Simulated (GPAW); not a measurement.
Records of electronic-structure calculations.

```cif
data_sc2cs2
_symmetry_space_group_name_H-M 'P 1'
_symmetry_Int_Tables_number 1
_cell_length_a 3.5208
_cell_length_b 3.5209
_cell_length_c 19.5552
_cell_angle_alpha 90.000
_cell_angle_beta 90.000
_cell_angle_gamma 120.000
_cell_volume 209.94
loop_
_atom_site_label
_atom_site_type_symbol
_atom_site_fract_x
_atom_site_fract_y
_atom_site_fract_z
_atom_site_occupancy
S1 S 0.33333 0.66667 0.35796 1
Sc2 Sc 0.66667 0.33333 0.43143 1
C3 C 0.00000 0.00000 0.50000 1
Sc4 Sc 0.33333 0.66667 0.56857 1
S5 S 0.66667 0.33333 0.64204 1
_calc_subject 'STM contrast on Sc2CS2 MXene monolayer'
_calc_method 'GPAW, PAW setups; slab in vacuum (and 1 further level or step)'
_calc_program 'GPAW 26.7.0'
_calc_settings_of_one_run 'mode pw, cutoff 500 eV, PBE, k mesh (12, 12), fermi-dirac smearing, smearing width 0.05 eV, nbands 160, dipole on, probe 4.8 Å, height 3 Å, vac 7 Å, STM (-2, -1, 1.5) V'
_calc_cost '3 runs, 14 min in all on 1 thread of Intel Xeon Platinum 8375C at 2.90GHz (Ice Lake), shared host (the runs of this entry)'
_calc_notes 'The layer’s cell and atoms come from the relaxation; spin-orbit coupling and temperature are left out.'
_calc_work_function_upper_and_lower_face '6.843 and 6.835 eV'
_calc_dipole_along_the_normal '-4.3e-4 e Å'
_calc_corrugation_at_minus_2_v '0.503 Å'
_calc_corrugation_at_minus_1_v '0.559 Å'
_calc_corrugation_at_1p5_v '0.442 Å'
```

[Logs are printed without paths, hosts, clocks, repeated set-up lines and the standing remarks that a program may print on its own settings, such as how far it seeks lower states.]

[Hosts, paths, dates, database ids (printed as entryN), source tags and the programs' standing remarks are cut or masked in the printed files.]
